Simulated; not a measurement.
# CuAs3 (built on the sites of a database entry of Sb3Au): phonons and vibrational spectra

The cell of CuAs3 (built on the sites of a database entry of Sb3Au) is at rest. What are its phonons? After the zone centre comes a 2×2×2 q mesh on a 10×10×10 k mesh.

Calculated with an electronic-structure code; DFT PBEsol, scalar-relativistic, plane waves, PAW.

The structure was built from a prototype and need not be the compound's stable phase.

**1. The starting structure**

The structure is cubic, space group Im-3m (No. 229). The conventional cell has a = 5.179 Å, b = 5.179 Å, c = 5.179 Å, α = 90.00°, β = 90.00°, γ = 90.00°. Nearest to As lie 2 Cu at 2.59 Å and 4 As at 2.59 Å. Cu has 6 As at 2.59 Å nearest. Farther neighbours are not listed.

**2. Zone-centre response**

The cell comes from relaxations at this level that are not shown. The zone centre comes first: it holds the modes that light can see, as far as symmetry allows. No field response is asked, since the mesh shows no gap.

input.yaml

```yaml
crystal:
  lattice:
    - [-2.5894909673, 2.5894909673, 2.5894909673]
    - [2.5894909673, -2.5894909673, 2.5894909673]
    - [2.5894909673, 2.5894909673, -2.5894909673]
  atoms:
    - { symbol: As, position: [0.0, 0.5, 0.5] }
    - { symbol: As, position: [0.5, 0.0, 0.5] }
    - { symbol: As, position: [0.5, 0.5, 0.0] }
    - { symbol: Cu, position: [0.0, 0.0, 0.0] }
kpoints:
  mp_grid: { grid: [10, 10, 10] }
hamiltonian:
  xc: pbesol
scf:
  occupations: { method: methfessel_paxton, width: 0.15 }
output:
  eigenvalues: true
phonons:
  method: dfpt
```

Launch:

```
$ dft run input.yaml --threads 8 --pin off --max-ram 14336MiB --backend cpu --events-out ev --progress --plain --runs-dir out
```

Numbers of over 12 decimals in the logs are rounded to 6 here.

What it wrote:

```text
zone centre: on kpoints.mp_grid the ground state, and the responses unless they are solved on pairs of k-points, stand on 171 of the mesh's 1000 k-points, reduced under 8 symmetry operations, with k and −k counted as one. Each operation leaves every solved displacement unchanged or reverses it
Engine: dft, aarch64-unknown-linux-gnu
Pseudopotentials: kind: paw
Pseudopotential: As, paw, valence charge 15, recommended cutoff 420 eV (normal), As.paw
Pseudopotential: Cu, paw, valence charge 19, recommended cutoff 420 eV (normal), Cu.paw
Functional definition: PBEsol
  exchange = pbesol_x
  correlation = pbesol_c
Crystal: 4 atoms, lattice volume = 69.455 Å³
Basis set: ecut = 420 eV, 1409 PW (Γ), exchange–correlation on 60×60×60 points (8 copies of the dense FFT grid, shifted against one another)
Bands: 39, of which v1, the nominal top of the filled ones, is band 32 counted from 1 (31 counted from 0)
Symmetry: 48 space group operations
k-points: 171 of 1000 (irreducible under 8 space group operations)
Non-local potential: As, projectors of the file, l = 0: 2, l = 1: 2, l = 2: 3, l = 3: 1
Non-local potential: Cu, projectors of the file, l = 0: 3, l = 1: 2, l = 2: 3, l = 3: 1
PAW form: soft (Blöchl's): semilocal exchange-correlation on the pseudo side does not see the compensation charge
PAW frozen core: As, regenerated for the run's functional, and the local potential with it (the file was generated under x = pbe(κ = 0.804, μ = 0.219515), c = pbe(β = 0.066725))
PAW frozen core: Cu, regenerated for the run's functional, and the local potential with it (the file was generated under x = pbe(κ = 0.804, μ = 0.219515), c = pbe(β = 0.066725))
PAW one-centre angular grid: As, 590 points (default); XC on 64 Gauss nodes
PAW one-centre angular grid: Cu, 590 points (default); XC on 64 Gauss nodes
Initial density: superposition of atomic densities (neutral atoms: chi_scale 0, normalization atom), corrected by the library's trained network
Initial wavefunctions: pseudopotential atomic-orbital guess
Functional: x = pbesol(κ = 0.804, μ = 0.123457), c = pbesol(β = 0.046)
SCF iter   1: F=—  HF=-21027.247519 eV  |F-HF|=—  |Δ(HF+E_count)|=         —  Δρ=7.31e-3  dr2=2.07e-2  ethr=1.77e-3  ⟨swp⟩=5.4  Hψ=22992  notcnv=0  defer=40
preconditioner: auto → Kerker (q_TF=auto, 2.691 Å⁻¹)  [metal: Δε(μ)=0.011 eV  Ē_g=9.381 eV  σ=0.150 eV  W_gap=0.06  n_scr=18 (ndim 8)  ℏωp=22.7 eV  f_vac=0.000  D(μ)=2.13/eV (n_scr^D=12)]
SCF iter   2: F=—  HF=-21027.243869 eV  |F-HF|=—  |Δ(HF+E_count)|=   3.65e-3  S|Δr|=    0.00e0  Δρ=1.14e-3  dr2=7.12e-4  ethr=3.23e-5  ⟨swp⟩=3.0  Hψ=14073  notcnv=0  defer=40
SCF iter   3: F=—  HF=-21027.243820 eV  |F-HF|=—  |Δ(HF+E_count)|=   4.88e-5  S|Δr|=    0.00e0  Δρ=9.85e-4  dr2=5.27e-4  ethr=1.11e-6  ⟨swp⟩=2.0  Hψ=7160  notcnv=0  defer=40
SCF iter   4: F=—  HF=-21027.243749 eV  |F-HF|=—  |Δ(HF+E_count)|=   7.06e-5  S|Δr|=    0.00e0  Δρ=1.66e-4  dr2=1.82e-5  ethr=8.23e-7  ⟨swp⟩=2.0  Hψ=6992  notcnv=0  defer=40
SCF iter   5: F=—  HF=-21027.243751 eV  |F-HF|=—  |Δ(HF+E_count)|=   1.64e-6  S|Δr|=    0.00e0  Δρ=8.02e-5  dr2=5.28e-6  ethr=2.84e-8  ⟨swp⟩=2.0  Hψ=11215  notcnv=0  defer=40
SCF iter   6: F=—  HF=-21027.243751 eV  |F-HF|=—  |Δ(HF+E_count)|=   5.33e-7  S|Δr|=    0.00e0  Δρ=3.34e-5  dr2=8.44e-7  ethr=8.24e-9  ⟨swp⟩=2.0  Hψ=11544  notcnv=0  defer=40
SCF iter   7: F=—  HF=-21027.243751 eV  |F-HF|=—  |Δ(HF+E_count)|=   1.24e-7  S|Δr|=    0.00e0  Δρ=8.37e-6  dr2=5.81e-8  ethr=1.32e-9  ⟨swp⟩=2.0  Hψ=11783  notcnv=0  defer=40
SCF iter   8: F=—  HF=-21027.243751 eV  |F-HF|=—  |Δ(HF+E_count)|=   3.21e-9  S|Δr|=    0.00e0  Δρ=1.45e-6  dr2=1.49e-9  ethr=9.08e-11  ⟨swp⟩=2.0  Hψ=11732  notcnv=0  defer=40
SCF iter   9: F=—  HF=-21027.243751 eV  |F-HF|=—  |Δ(HF+E_count)|=  9.46e-11  S|Δr|=    0.00e0  Δρ=3.13e-7  dr2=4.11e-11  ethr=2.33e-12  ⟨swp⟩=2.0  Hψ=11215  notcnv=0  defer=40
SCF iter  10: F=-21027.243751 eV  HF=-21027.243751 eV  |F-HF|=7.28e-12  |Δ(HF+E_count)|=  3.64e-12  S|Δr|=    0.00e0  Δρ=4.33e-8  dr2=1.83e-12  ethr=1.00e-12  ⟨swp⟩=8.5  Hψ=32930  notcnv=0
SCF 1 converged in 10 iterations: F = -21027.243751 eV  dr2 = 1.83e-12
  greatest PAW one-centre occupation: 1.000 electrons in one spin orbital (limit 2), on the Cu atom at site 3 (counted from 0), in its partial waves of l = 0
DFPT response loops at Γ: preconditioner auto → Kerker (q_TF=auto, 2.691 Å⁻¹) (partly filled bands, converged f_vac=0.000); β = 1.00, the filter's whole step (`scf.mixing.beta` (0.50) is not read by the response loops under this deck's `scf.mixing.preconditioner`; to damp them name `kerker` or `kerker_dos`, under which they read `scf.mixing.beta`, and type it under 1.00, their step now; both keys bind the ground state too); Broyden in place of MSR1
SCF converged after 10 iterations
Stability not checked: this state was not tested for a lower state beside it, because cold or Methfessel-Paxton smearing, or corrected tetrahedra, fill the levels in a way that the test cannot read (fill_not_monotonic; see scf.lower_state_search)
Free energy (F): -21027.243751 eV
Harris-Foulkes:  -21027.243751 eV  (|F-HF|=7.28e-12)
Internal energy: -21027.241561 eV  (E = F + TS)
E sigma→0 (E₀):  -21027.243203 eV
Entropy (-TS):   -0.002189 eV (-0.547 meV/atom)
Fermi energy:    12.708496 eV
--- Per-component energies (eV) ---
  E_band       = -1035.433146
  E_kinetic    = 609.952146
  E_local      = -9216.782883  (includes V_loc(G=0)·N_el)
  E_nonlocal   = -1611.282800
  E_hartree    = 4647.422225
  E_xc         = -325.810245
  E_vxc        = -354.030155  (∫ρ·V_xc dr)
  E_paw        = -7006.296927  (= ΣΔE_a)
  E_vpaw       = 241.865831  (= ΣTr[D̂ρ^β])
  E_aug_tail   = 0.000301  (compensation charges beyond the density's cutoff)
  E_ewald      = -8127.548866
  E_core_change = 3.105488  (= ΣΔE_core)
  E_smearing   = -0.002189  (= −TS)
  E_closure    = 0.000000  (closes the sum)
  Σ components = -21027.243751   (vs F -21027.243751, Δ=0.00e0)
--- Band table (eV; the first three rows and the last of 171) ---
  k-point 0: bands = [... 28 lower, 10.0798, 10.0798, 10.8332, 10.8332, 10.8332, 13.5687, 16.4719, 16.4719, ... 3 higher]
  k-point 1: bands = [... 28 lower, 9.7522, 9.8744, 10.5644, 10.7360, 11.3435, 14.1218, 16.7047, 16.7310, ... 3 higher]
  k-point 2: bands = [... 28 lower, 9.9107, 10.0508, 10.4997, 10.5723, 12.2816, 15.0927, 17.0217, 17.2408, ... 3 higher]
  k-point 170: bands = [... 28 lower, 9.9706, 9.9706, 12.7150, 12.7150, 12.7150, 15.1968, 20.1738, 20.1738, ... 3 higher]
--- Phonons (Γ-DFPT): 3 representative perturbations + reference, on 171 of 1000 k-points (Σ response iterations 9) ---
  k mesh reduced under 8 symmetry operations, with k and −k counted as one. Each operation leaves every solved displacement unchanged or reverses it
  ASR residual: 1.855e-5 → 0.000e0 eV/Å²; symmetrization residual: 1.960e-5 eV/Å²
  ASR residual per site (eV/Å²): 1.85e-5 1.85e-5 1.85e-5 5.73e-6
  Γ frequencies (cm⁻¹): -51.01 -51.01 -51.01 0.00 0.00 0.00 91.53 91.53 91.53 149.85 149.85 149.85
  non-analytic LO–TO correction: not included (Born effective charges unavailable; polar crystals: no LO–TO splitting at Γ)
```

Wall time 27 s (8 threads of Arm Neoverse V2, shared host); peak memory 1.7 GiB.

The column dr2 measures how far the density is from self-consistency, as an energy; F and HF (Harris–Foulkes) agree once it is small.

Numbers from this step:

```yaml
volume_per_atom: 17.36 Å³
gap_on_the_k_mesh: 0 eV
sum_rule_residual_before_enforcement: 1.85e-5 eV/Å²
point_group: m-3m
highest_optical_mode_at_the_zone_centre_no_lo_to_term: 149.8 cm⁻¹
lowest_optical_zone_centre_mode: -51.01 cm⁻¹
```

Patterns of degenerate modes are one choice out of their space. Modes at Γ, with each element's share of the kinetic energy (negative means imaginary):

```
mode  frequency (cm⁻¹)  symmetry  As %  Cu %
   1             -51.0       T2u   100     0
   2             -51.0       T2u   100     0
   3             -51.0       T2u   100     0
   4               0.0  acoustic    78    22
   5               0.0  acoustic    78    22
   6               0.0  acoustic    78    22
   7              91.5       T1u    89    11
   8              91.5       T1u    89    11
   9              91.5       T1u    89    11
  10             149.8       T1u    33    67
  11             149.8       T1u    33    67
  12             149.8       T1u    33    67
```

Displacements in mode 1 (-51.0 cm⁻¹), the largest set to 1:
```
As1  0.00 -0.49  1.00
As2 -0.46  0.00 -1.00
As3  0.46  0.49  0.00
Cu4  0.00  0.00  0.00
```

Displacements in mode 8 (91.5 cm⁻¹), the largest set to 1:
```
As1 -0.09  0.54 -0.74
As2  0.07 -0.73 -0.74
As3  0.07  0.54  1.00
Cu4 -0.05 -0.41  0.56
```

Before it was imposed, the acoustic sum rule was missed by 1.9e-5 eV/Å². Small misses are needed for a sound result but don't prove that mesh and cutoff are converged. The lowest optical mode is imaginary, 51.0i cm⁻¹, so the energy falls along it.

(Continued in part 2 of 2.)

[Logs are printed without paths, hosts, clocks, repeated set-up lines and the standing remarks that a program may print on its own settings, such as how far it seeks lower states.]

[Hosts, paths, dates, database ids (printed as entryN), source tags and the programs' standing remarks are cut or masked in the printed files.]
